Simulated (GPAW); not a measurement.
## 1T-SnSTe monolayer: dipole along the normal against field, fitted and tested on a withheld row

System: 1T-SnSTe monolayer, 1 Te, 1 Sn and 1 S in the cell. Cell as run: a = 3.883, b = 3.883, c = 19.316 Å, angles 90.0, 90.0, 120.0°, 3 atoms. From the study “Screening of a field by 1T-SnSTe monolayer”.

Method: GPAW, PAW setups; layer in a repeated cell with vacuum, relaxation of atoms and in-plane cell; induced dipole against applied field (GPAW 26.7.0). Settings shared by all rows: cutoff 400 eV. The relaxation of atoms and cell ran in a fully periodic cell without the dipole layer, so the atoms of this polar layer felt a small spurious field. The layer's cell and atoms come from the relaxation; spin-orbit coupling and temperature are left out.

Results; the value marked ? is withheld:

| field (V/Å) | dipole along the normal (e·Å) |
| --- | --- |
| -0.2 | -0.1301 |
| -0.1 | -0.0902 |
| -0.05 | -0.0703 |
| 0 | -0.0507 |
| 0.05 | ? |
| 0.1 | -0.0104 |
| 0.2 | 0.0295 |
| 0.3 | 0.0695 |

Choose a law, fit it, and give the withheld dipole along the normal (field = 0.05 V/Å).

**Law.** In a weak field the induced dipole is proportional to the field, so the points should lie on a straight line whose intercept is the permanent dipole. In symbols, p = c0 + c1 F, with dipole along the normal in e·Å.

**Fit.** Least squares on 7 rows: the means are 0.0357143 for F and -0.0361 for the value; the sums about the means are Sxx = 0.183571 and Sxy = 0.07329. So c1 = Sxy/Sxx = 0.399245 and c0 = -0.0361 − c1 × 0.0357143 = -0.050359.

| field (V/Å) | computed | fit | computed − fit |
| --- | --- | --- | --- |
| -0.2 | -0.1301 | -0.13021 | 0.00011 |
| -0.1 | -0.0902 | -0.09028 | 0.00008 |
| -0.05 | -0.0703 | -0.07032 | 0.00002 |
| 0 | -0.0507 | -0.05036 | -0.00034 |
| 0.1 | -0.0104 | -0.01043 | 0.00003 |
| 0.2 | 0.0295 | 0.02949 | 0.00001 |
| 0.3 | 0.0695 | 0.06941 | 0.00009 |

The slope, 0.399 e Å²/V, is the response of the cell; times 14.40 eV Å it is a polarisability volume α of 5.75 Å³. Over the cell's area of 13.06 Å², 4πα/A = 5.53 Å, which in a slab model is d (1 − 1/ε).

**Prediction.** At field = 0.05 V/Å the law predicts -0.03040 e·Å. The computed value is -0.0304 e·Å, within one unit of its last digit of the prediction. The row lies between fitted rows, so this is an interpolation. The miss is of the size of the rounding of the printed values.

Measured cost of this study's runs, whether or not they are used above (GPAW, whole script, PBE, SnTeS, 3 atoms, k-mesh 9×9, cutoff 400 eV): 8 runs, 30 to 93 s each, on 1 thread of Arm Neoverse V1, shared host.

[Hosts, paths, dates, database ids (printed as entryN), source tags and the programs' standing remarks are cut or masked in the printed files.]
